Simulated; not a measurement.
# Stack of 1T-SiSSe under NbSi2P4, unshifted in a perpendicular field, part 2 of 3

Wanted: the out-of-plane response of the stack of 1T-SiSSe under NbSi2P4, unshifted. A positive field points along +c.

Plane-wave DFT, PBE-D3(BJ), built-in PAW.

So far. Step 2 (Relaxation): The lattice constant a goes from 3.442 to 3.445 Å.

## 3. Atoms held, field 0, start network

A sawtooth potential applies the field, turning back in the middle of the vacuum. With the dipole correction the typed value is the field outside the slab. The induced dipole is small, so the SCF threshold is tight.

The cell differs from the one that the last finished run ended in (c 58.194 → 33.308 Å).

Contents of input.yaml:

```yaml
crystal:
  lattice:
    - [3.4445077909, 0.0, 0.0]
    - [-1.7222538954, 2.9830312504, 0.0]
    - [0.0, 0.0, 33.3076244562]
  atoms:
    - { symbol: Se, position: [0.6666666667, 0.3333333333, 0.2702084026] }
    - { symbol: Si, position: [0.0, 0.0, 0.3133428743] }
    - { symbol: S, position: [0.3333333333, 0.6666666667, 0.3519875028] }
    - { symbol: P, position: [0.0, 0.0, 0.443288775] }
    - { symbol: Si, position: [0.3333333333, 0.6666666667, 0.4741110943] }
    - { symbol: P, position: [0.3333333333, 0.6666666667, 0.5411387082] }
    - { symbol: Nb, position: [0.0, 0.0, 0.5863915742] }
    - { symbol: P, position: [0.3333333333, 0.6666666667, 0.6318466164] }
    - { symbol: Si, position: [0.3333333333, 0.6666666667, 0.6988527381] }
    - { symbol: P, position: [0.0, 0.0, 0.7297915974] }
kpoints:
  mp_grid: { grid: [18, 18, 1] }
  band_path:
    path: [[0, 0, 0], [0.5, 0, 0], [0.33333333, 0.33333333, 0], [0, 0, 0]]
    npoints: 16
hamiltonian:
  xc: pbe
  dispersion: d3bj
scf:
  occupations: { method: fermi_dirac, width: 0.05 }
  convergence: { dr2_threshold: 1.0e-10 }
efield:
  axis: 3
  dipole_correction: true
  ramp_position: 0.97
  ramp_width: 0.06
  amplitude: 0
output:
  dos: { projected: true, e_range: [-6, 5] }
  bader: true
  write_potential: true
  write_density: true
  volumetric_format: npy
  elf: true
```

The run is started by

```bash
> dft run input.yaml --threads 8 --pin off --max-ram 12288MiB --backend cpu --events-out ev --progress --plain --runs-dir out
```

Numbers of over 12 decimals in the logs are rounded to 6 here.

The log of the run:

```text
[...]
Crystal: 10 atoms, lattice volume = 342.238 Å³
Basis set: ecut = 420 eV, 6663 PW (Γ)
Bands: 44, of which v1, the nominal top of the filled ones, is band 34 counted from 1 (33 counted from 0)
Symmetry: 6 space group operations
[...]
k-points: 37 of 324 (time reversal used)
[...]
SCF iter   1: F=—  HF=-15860.668833 eV  |F-HF|=—  |Δ(HF+E_count)|=         —  Δρ=3.64e-3  dr2=3.94e-1  ethr=1.77e-3  p=0.002 e·Å  D=8.51e-4 V/Å  ΔV_dip=-0.03 eV  dr2_dipole=4.02e-2  V_vac-E_F(+/−)=5.36/5.39 eV  ⟨swp⟩=11.4  Hψ=9900  notcnv=0  defer=13
efield: sawtooth ramp at fractional position 0.9700 (set: `efield.ramp_position`, or a place that a band, a saddle search or an elastic batch's reference lends), width 0.0600; the density the first Hamiltonian is built on has a dipole p = 0.002 e·Å; the dipole correction subtracts the counter field D = 8.51e-4 V/Å, which shifts the + side's vacuum level by -0.03 eV against the − side's; the planar-averaged density in the ramp window peaks in size at 1.2e-5 e/Å³
[...]
SCF iter   2: F=—  HF=-15860.799251 eV  |F-HF|=—  |Δ(HF+E_count)|=   1.30e-1  Δρ=6.09e-3  dr2=1.20e0  ethr=5.89e-4  p=0.034 e·Å  D=1.79e-2 V/Å  ΔV_dip=-0.60 eV  dr2_dipole=6.22e-2  V_vac-E_F(+/−)=5.50/6.10 eV  ⟨swp⟩=3.9  Hψ=2963  notcnv=0  defer=152  recentre
[...]
SCF iter  14: F=-15860.639104 eV  HF=-15860.639104 eV  |F-HF|=1.42e-10  |Δ(HF+E_count)|=  7.28e-11  Δρ=8.06e-8  dr2=9.90e-11  ethr=1.00e-12  p=-0.019 e·Å  D=-1.02e-2 V/Å  ΔV_dip=0.34 eV  dr2_dipole=1.75e-11  V_vac-E_F(+/−)=5.46/5.12 eV  ⟨swp⟩=12.5  Hψ=7189  notcnv=0
SCF 1 converged in 14 iterations: F = -15860.639104 eV  dr2 = 9.90e-11
[...]
NSCF: frozen V_eff on 49 k-points
efield: sawtooth ramp at fractional position 0.9700 (kept from the solve that this one continues, or follows in the run), width 0.0600; the density the first Hamiltonian is built on has a dipole p = -0.019 e·Å; the dipole correction subtracts the counter field D = -1.02e-2 V/Å, which shifts the + side's vacuum level by +0.34 eV against the − side's; the planar-averaged density in the ramp window peaks in size at 6.6e-6 e/Å³
[...]
SCF converged after 14 iterations
Free energy (F): -15860.639104 eV
[...]
Internal energy: -15860.612760 eV  (E = F + TS)
E sigma→0 (E₀):  -15860.625932 eV
Entropy (-TS):   -0.026344 eV (-2.634 meV/atom)
Fermi energy:    2.161469 eV
Dipole field:    D = -0.010182 V/Å  (p = -0.019258 e·Å, saw-weighted, corrected)
Work function:   Φ+ = 5.4597 eV   Φ− = 5.1206 eV
Levels:          The Fermi level and band energies are counted from a zero that moves with the ramp; work functions are not
[...]
--- Band table (eV; the first three rows and the last of 37) ---
  k-point 0: bands = [... 30 lower, 1.4296, 1.8474, 1.8474, 2.4107, 4.0047, 5.1570, 5.1570, 5.1904, ... 6 higher]
  k-point 1: bands = [... 30 lower, 1.3885, 1.7802, 1.8016, 2.4283, 4.2235, 5.0725, 5.1937, 5.2600, ... 6 higher]
  k-point 2: bands = [... 30 lower, 1.4184, 1.6011, 1.6811, 2.4011, 4.5020, 4.8661, 4.8822, 5.4306, ... 6 higher]
  k-point 36: bands = [... 30 lower, 0.3792, 0.7409, 1.4786, 2.8981, 3.9657, 3.9992, 4.1687, 4.3112, ... 6 higher]
--- Bader charges: 10 sites ---
  site symbol  charge [e]  shift [e]
     0     Se     -0.8639     0.0078
     1     Si      1.9459     0.0184
     2      S     -1.0939     0.0106
     3      P     -1.4145     0.0200
     4     Si      1.9311     0.0269
     5      P     -1.1625     0.0083
     6     Nb      1.3132     0.0026
     7      P     -1.1653     0.0083
     8     Si      1.9328     0.0270
     9      P     -1.4229     0.0199
  estimated error of the sums over rays = 4.4e-4 e
```

Elapsed: 21 s, on 8 threads of INTEL XEON PLATINUM 8581C at 2.30GHz (Emerald Rapids), shared host; peak memory 1.5 GiB.

In the SCF lines HF is the Harris–Foulkes energy and dr2 the Hartree energy of the density residual, in eV; the loop may stop once dr2 is under the threshold and the program's other checks hold. Hψ counts applications of the Hamiltonian.

Numbers from this step:

* energy at zero smearing: -15860.6259 eV
* work function, upper face: 5.460 eV
* work function, lower face: 5.121 eV
* dipole along the normal: -0.01926 e·Å
* step between the vacuum levels: 0.3391 eV

Running mean over a fixed 2.5 Å (it still follows the layers) of the planar mean; the ramp of the sawtooth is left out. The electron's electrostatic potential energy less the Fermi level by z:

z (Å), electron's electrostatic potential energy less the Fermi level (eV) and a bar from the least value:
```
      3.5        5.1 #############################
      4.0        5.1 #############################
      4.5        5.1 #############################
      5.0        5.1 #############################
      5.5        5.1 #############################
      6.0        5.1 #############################
      6.5        5.0 #############################
      7.0        4.3 ############################
      7.5        2.8 #########################
      8.0        0.9 #####################
      8.5       -1.2 #################
      9.0       -3.7 #############
      9.5       -6.2 ########
     10.0       -7.2 ######
     10.5       -7.8 #####
     11.0       -7.7 #####
     11.5       -6.0 ########
     12.0       -3.1 ##############
     12.5       -0.7 ##################
     13.0        0.8 #####################
     13.5        0.2 ####################
     14.0       -2.4 ###############
     14.5       -5.4 #########
     15.0       -8.0 ####
     15.5       -8.4 ####
     16.0       -6.5 #######
     16.5       -4.9 ##########
     17.0       -4.4 ###########
     17.5       -4.0 ############
     18.0       -5.6 #########
     18.5       -8.9 ###
     19.0      -10.3 
     19.5       -9.9 #
     20.0      -10.3 
     20.5       -9.2 ##
     21.0       -5.9 ########
     21.5       -4.0 ############
     22.0       -4.3 ###########
     22.5       -4.7 ###########
     23.0       -6.1 ########
     23.5       -8.1 ####
     24.0       -8.1 ####
     24.5       -5.7 #########
     25.0       -2.5 ###############
     25.5        0.9 #####################
     26.0        3.8 ###########################
     26.5        5.1 #############################
     27.0        5.4 ##############################
     27.5        5.4 ##############################
     28.0        5.5 ##############################
     28.5        5.5 ##############################
     29.0        5.5 ##############################
     29.5        5.5 ##############################
     30.0        5.5 ##############################
```

The density of states has structure finer than the step of the table below, so its rows give means over 0.2 eV, whole bins alone (the curve runs from -6 to 1.99 eV). Peaks (eV: height): -4.98: 10.2, -4.29: 13.8, -2.11: 13.9, -1.56: 11.1, -1.42: 11.5, -1.15: 12.5, -1.01: 13.4.

The density of states by energy, zero at the Fermi level; means over each step:

energy (eV), density of states (states/eV a cell) and a bar:
```
     -5.8        1.9 #####
     -5.6        1.1 ##
     -5.4        1.7 ####
     -5.2        2.4 ######
     -5.0        6.6 ######################
     -4.8        4.4 ##############
     -4.6        3.6 ###########
     -4.4        6.1 ####################
     -4.2        6.3 #####################
     -4.0        4.6 ##############
     -3.8        5.6 ##################
     -3.6        7.5 #########################
     -3.4        4.8 ###############
     -3.2        5.3 #################
     -3.0        4.4 ##############
     -2.8        5.1 ################
     -2.6        5.8 ###################
     -2.4        6.6 ######################
     -2.2        8.3 ############################
     -2.0        7.4 ########################
     -1.8        8.2 ###########################
     -1.6        8.7 #############################
     -1.4        8.0 ###########################
     -1.2        8.5 ############################
     -1.0        8.9 ##############################
     -0.8        5.9 ###################
     -0.6        2.3 ######
     -0.4        1.3 ###
     -0.2        2.8 ########
      0.0        3.2 #########
      0.2        2.9 ########
      0.4        1.2 ##
      0.6        1.1 ##
      0.8        0.6 
      1.0        0.6 
      1.2        0.7 
      1.4        0.9 #
      1.6        1.9 #####
      1.8        3.3 ##########
```

Projected DOS per atom over height of the atomic layer and energy from the Fermi level. Layers: Se Si S P Si P Nb P Si P from below.

Ten even steps from '0' (0.00 states/eV) to '9' (1.75 states/eV), each cell a mean:
```
2322202021
1210000000
0100000000
0100000000
0100004000
0000029200
0000015100
3012046402
6045168714
8064145416
8063136427
7167244425
3035233324
1123223223
2133233223
4363244422
2342122212
2233343432
2232222222
2133221222
1120000000
3330000000
```
Columns: height of the atomic layer (Å) from 9 to 24.3 (not evenly spaced); rows upwards: energy from the Fermi level (eV) from -5.96 to 1.96.

Electronic bands along the path, in eV, zero at the Fermi level:

```csv
point,band 30,band 31,band 32,band 33,band 34,band 35,band 36,band 37
Γ,-0.73,-0.73,-0.31,-0.31,0.25,1.84,3.00,3.00
halfway,-1.19,-1.06,-0.96,-0.88,-0.20,1.41,2.05,2.22
M,-1.63,-1.45,-1.39,-0.70,-0.03,0.04,1.55,1.65
halfway,-1.89,-1.71,-1.32,-0.94,0.21,1.30,2.07,2.36
K,-2.01,-1.78,-1.42,-0.68,0.74,1.80,1.84,2.01
halfway,-1.61,-1.07,-1.01,-0.95,-0.16,2.13,2.28,2.82
Γ,-0.73,-0.73,-0.31,-0.31,0.25,1.84,3.00,3.00
```

ELF in the ca plane at fractional y = 0.667, with atoms of S and Si and P within 0.2 Å of it. It is the smooth field of the valence electrons, not physical close to the nuclei.

Ten even steps from '0' (0.00) to '9' (0.93), each cell a mean:
```
00000146777887544332100477777531013432122124
00000246788888643210000477766521001221122112
00000135677776445655310267777642235664211246
00000012344432358888840024688755667897412589
00000000011100268768982002465347986358623675
00000000000000267207993001332448993005533630
00000000000000268427993001343338994026623651
00000001122221268889961013577556787788523688
00000023566654357777620146788754356886211378
```
Columns run along c (16.0 Å, from fractional 0.16 to 0.64 of the cell), rows up along a (3.4 Å). Atoms in or near the plane, at fractional coordinates: S at (0.35, 0.33), Si at (0.47, 0.33), P at (0.54, 0.33), P at (0.63, 0.33).

Electrostatic potential energy in the ca plane at fractional y = 0.667, with atoms of S and Si and P within 0.2 Å of it. With pseudopotentials it is smooth inside the atoms' cores, unlike the true potential.

Ten even steps from '0' (-54 eV) to '9' (7 eV), each cell a mean:
```
99999999988888888999999998888999999998877899
99999999987788788999999998888999999998767899
99999999998888888999999999888899999998877899
99999999999999988767999999987678987678888887
99999999999999986324799999862126873015899841
99999999999999984343699999840004750003899710
99999999999999984333699999851015861004899720
99999999999999987546899999875357885347888864
99999999998898888889999999888889998888888888
```
Columns run along c (16.0 Å, from fractional 0.16 to 0.64 of the cell; values clipped at the 3rd and 97th percentile), rows up along a (3.4 Å). Atoms in or near the plane, at fractional coordinates: S at (0.35, 0.33), Si at (0.47, 0.33), P at (0.54, 0.33), P at (0.63, 0.33).

Valence density in the ca plane at fractional y = 0.667, with atoms of S and Si and P within 0.2 Å of it. It is the smooth field of the valence electrons, not physical close to the nuclei.

Ten even steps from '0' (0.0 e/Å³) to '9' (1.1 e/Å³), each cell a mean:
```
00000000000000124443222110000012333210001112
00000000000000134554321110000012332110000112
00000000000000123333222221000012333211011222
00000000000000011111124665210001234322223554
00000000000000000000137999620001233223455466
00000000000000000000149629830000121014674125
00000000000000000000148869720000132124565246
00000000000000001111136997410001234333345565
00000000000000012222223442100011233321112333
```
Columns run along c (16.0 Å, from fractional 0.09 to 0.57 of the cell), rows up along a (3.4 Å). Atoms in or near the plane, at fractional coordinates: S at (0.35, 0.33), Si at (0.47, 0.33), P at (0.54, 0.33).

The work function of the upper face is 5.46 eV.

## 4. Single point, field 0.05 V/Å

Edit input.yaml of step 3 so:

```diff
@@ -32,6 +32,4 @@
   ramp_width: 0.06
-  amplitude: 0
+  amplitude: 0.05
 output:
-  dos: { projected: true, e_range: [-6, 5] }
-  bader: true
   write_potential: true
@@ -39,2 +37 @@
   volumetric_format: npy
-  elf: true
```

The log of the run:

```text
[...]
Crystal: 10 atoms, lattice volume = 342.238 Å³
Basis set: ecut = 420 eV, 6663 PW (Γ)
Bands: 44, of which v1, the nominal top of the filled ones, is band 34 counted from 1 (33 counted from 0)
Symmetry: 6 space group operations
[...]
k-points: 37 of 324 (time reversal used)
[...]
k-point 0: bands = [... 30 lower, 1.4387, 1.8514, 1.8514, 2.4144, 3.9935, 5.1606, 5.1606, 5.1769, ... 6 higher]
  k-point 1: bands = [... 30 lower, 1.3774, 1.7840, 1.8053, 2.4320, 4.2124, 5.0765, 5.1997, 5.2634, ... 6 higher]
  k-point 2: bands = [... 30 lower, 1.4065, 1.6047, 1.6850, 2.4049, 4.4917, 4.8716, 4.8872, 5.4340, ... 6 higher]
  k-point 36: bands = [... 30 lower, 0.3647, 0.7477, 1.4856, 2.9011, 3.9709, 3.9871, 4.1737, 4.3135, ... 6 higher]
[key lines of the parts left out:]
SCF converged after 15 iterations
Free energy (F): -15860.639358 eV
Fermi energy:    2.163881 eV
Dipole field:    D = 0.015585 V/Å  (p = 0.029477 e·Å, saw-weighted, corrected)
```

Elapsed: 13 s, on 8 threads; peak memory 1.3 GiB.

The dipole is 0.0295 e·Å, 0.0487 e·Å from its value without field.

## 5. Atoms held, field -0.05 V/Å

Edit input.yaml of step 4 so:

```diff
@@ -32,3 +32,3 @@
   ramp_width: 0.06
-  amplitude: 0.05
+  amplitude: -0.05
 output:
```

The log of the run:

```text
[...]
Crystal: 10 atoms, lattice volume = 342.238 Å³
Basis set: ecut = 420 eV, 6663 PW (Γ)
Bands: 44, of which v1, the nominal top of the filled ones, is band 34 counted from 1 (33 counted from 0)
Symmetry: 6 space group operations
[...]
k-points: 37 of 324 (time reversal used)
[...]
k-point 0: bands = [... 30 lower, 1.4199, 1.8428, 1.8428, 2.4064, 4.0165, 5.1526, 5.1526, 5.2045, ... 6 higher]
  k-point 1: bands = [... 30 lower, 1.4012, 1.7756, 1.7972, 2.4238, 4.2353, 5.0674, 5.1872, 5.2558, ... 6 higher]
  k-point 2: bands = [... 30 lower, 1.4311, 1.5967, 1.6765, 2.3967, 4.5130, 4.8573, 4.8789, 5.4262, ... 6 higher]
  k-point 36: bands = [... 30 lower, 0.3946, 0.7333, 1.4709, 2.8942, 3.9598, 4.0119, 4.1629, 4.3081, ... 6 higher]
[key lines of the parts left out:]
SCF converged after 15 iterations
Free energy (F): -15860.641283 eV
Fermi energy:    2.158202 eV
Dipole field:    D = -0.035905 V/Å  (p = -0.067909 e·Å, saw-weighted, corrected)
```

Elapsed: 14 s, on 8 threads; peak memory 1.3 GiB; 98 s of CPU time.

The dipole is -0.0679 e·Å, -0.0487 e·Å from its value without field.

## 6. Single point, field 0.1 V/Å

Edit input.yaml of step 5 so:

```diff
@@ -30,5 +30,5 @@
   dipole_correction: true
-  ramp_position: 0.97
-  ramp_width: 0.06
-  amplitude: -0.05
+  ramp_position: 0.9631
+  ramp_width: 0.07
+  amplitude: 0.1
 output:
```

The log of the run:

```text
[...]
Crystal: 10 atoms, lattice volume = 342.238 Å³
Basis set: ecut = 420 eV, 6663 PW (Γ)
Bands: 44, of which v1, the nominal top of the filled ones, is band 34 counted from 1 (33 counted from 0)
Symmetry: 6 space group operations
[...]
k-points: 37 of 324 (time reversal used)
[...]
k-point 0: bands = [... 30 lower, 1.4511, 1.8584, 1.8584, 2.4212, 3.9865, 5.1672, 5.1672, 5.1674, ... 6 higher]
  k-point 1: bands = [... 30 lower, 1.3732, 1.7909, 1.8120, 2.4389, 4.2054, 5.0834, 5.2089, 5.2696, ... 6 higher]
  k-point 2: bands = [... 30 lower, 1.3989, 1.6115, 1.6919, 2.4117, 4.4854, 4.8779, 4.8977, 5.4404, ... 6 higher]
  k-point 36: bands = [... 30 lower, 0.3545, 0.7576, 1.4959, 2.9071, 3.9791, 3.9793, 4.1817, 4.3188, ... 6 higher]
[key lines of the parts left out:]
SCF converged after 15 iterations
Free energy (F): -15860.642052 eV
Fermi energy:    2.169320 eV
Dipole field:    D = 0.041395 V/Å  (p = 0.078292 e·Å, saw-weighted, corrected)
```

The job ended after 14 s (8 threads; peak memory 1.3 GiB).

The dipole is 0.0783 e·Å, 0.0975 e·Å from its value without field.

## 7. Single point, field 0.2 V/Å

Edit input.yaml of step 6 so:

```diff
@@ -32,3 +32,3 @@
   ramp_width: 0.07
-  amplitude: 0.1
+  amplitude: 0.2
 output:
```

The log of the run:

```text
[...]
Crystal: 10 atoms, lattice volume = 342.238 Å³
Basis set: ecut = 420 eV, 6663 PW (Γ)
Bands: 44, of which v1, the nominal top of the filled ones, is band 34 counted from 1 (33 counted from 0)
Symmetry: 6 space group operations
[...]
k-points: 37 of 324 (time reversal used)
[...]
k-point 0: bands = [... 30 lower, 1.4704, 1.8668, 1.8668, 2.4291, 3.9686, 5.1444, 5.1742, 5.1742, ... 6 higher]
  k-point 1: bands = [... 30 lower, 1.3834, 1.7991, 1.8195, 2.4470, 4.1876, 5.0908, 5.2218, 5.2761, ... 6 higher]
  k-point 2: bands = [... 30 lower, 1.3806, 1.6192, 1.6999, 2.4197, 4.4693, 4.8818, 4.9155, 5.4471, ... 6 higher]
  k-point 36: bands = [... 30 lower, 0.3308, 0.7717, 1.5109, 2.9132, 3.9603, 3.9897, 4.1919, 4.3235, ... 6 higher]
[key lines of the parts left out:]
SCF converged after 15 iterations
Free energy (F): -15860.654770 eV
Fermi energy:    2.174244 eV
Dipole field:    D = 0.093103 V/Å  (p = 0.176089 e·Å, saw-weighted, corrected)
```

Run time: 12 s. Hardware: 8 threads; peak memory 1.3 GiB; 90 s of CPU time.

The dipole is 0.176 e·Å, 0.195 e·Å from its value without field.

## 8. Atoms held, field 0.3 V/Å

Edit input.yaml of step 7 so:

```diff
@@ -30,6 +30,8 @@
   dipole_correction: true
-  ramp_position: 0.9631
-  ramp_width: 0.07
-  amplitude: 0.2
+  ramp_position: 0.9609
+  ramp_width: 0.0743
+  amplitude: 0.3
 output:
+  dos: { projected: true, e_range: [-6, 5] }
+  bader: true
   write_potential: true
@@ -37 +39,2 @@
   volumetric_format: npy
+  elf: true
```

The log of the run:

```text
[...]
Crystal: 10 atoms, lattice volume = 342.238 Å³
Basis set: ecut = 420 eV, 6663 PW (Γ)
Bands: 44, of which v1, the nominal top of the filled ones, is band 34 counted from 1 (33 counted from 0)
Symmetry: 6 space group operations
[...]
k-points: 37 of 324 (time reversal used)
[...]
--- Bader charges: 10 sites ---
  site symbol  charge [e]  shift [e]
     0     Se     -0.8769     0.0077
     1     Si      1.9407     0.0183
     2      S     -1.0908     0.0105
     3      P     -1.4168     0.0200
     4     Si      1.9320     0.0269
     5      P     -1.1626     0.0083
     6     Nb      1.3138     0.0026
     7      P     -1.1641     0.0083
     8     Si      1.9298     0.0269
     9      P     -1.4052     0.0199
  estimated error of the sums over rays = 4.6e-4 e
[key lines of the parts left out:]
SCF converged after 16 iterations
Free energy (F): -15860.677278 eV
Fermi energy:    2.177786 eV
Dipole field:    D = 0.144910 V/Å  (p = 0.274073 e·Å, saw-weighted, corrected)
```

Elapsed: 21 s, on 8 threads; peak memory 1.4 GiB; 2.7 min of CPU time.

The dipole is 0.274 e·Å, 0.293 e·Å from its value without field.

[end of part 2 of 3]

[Logs are printed without paths, hosts, clocks, repeated set-up lines and the standing remarks that a program may print on its own settings, such as how far it seeks lower states.]

[Hosts, paths, dates, database ids (printed as entryN), source tags and the programs' standing remarks are cut or masked in the printed files.]

[Maps of the electrostatic potential energy from the program leave out the sawtooth potential of an applied field or a dipole correction, so their vacuum need not be flat; planar profiles and work functions include it.]

[The density of states shown here was stored with 400 of the rows of the run's finer table, so its peaks can read low, often by over a quarter, or be missed, and its means over a window can be off by a tenth or more.]
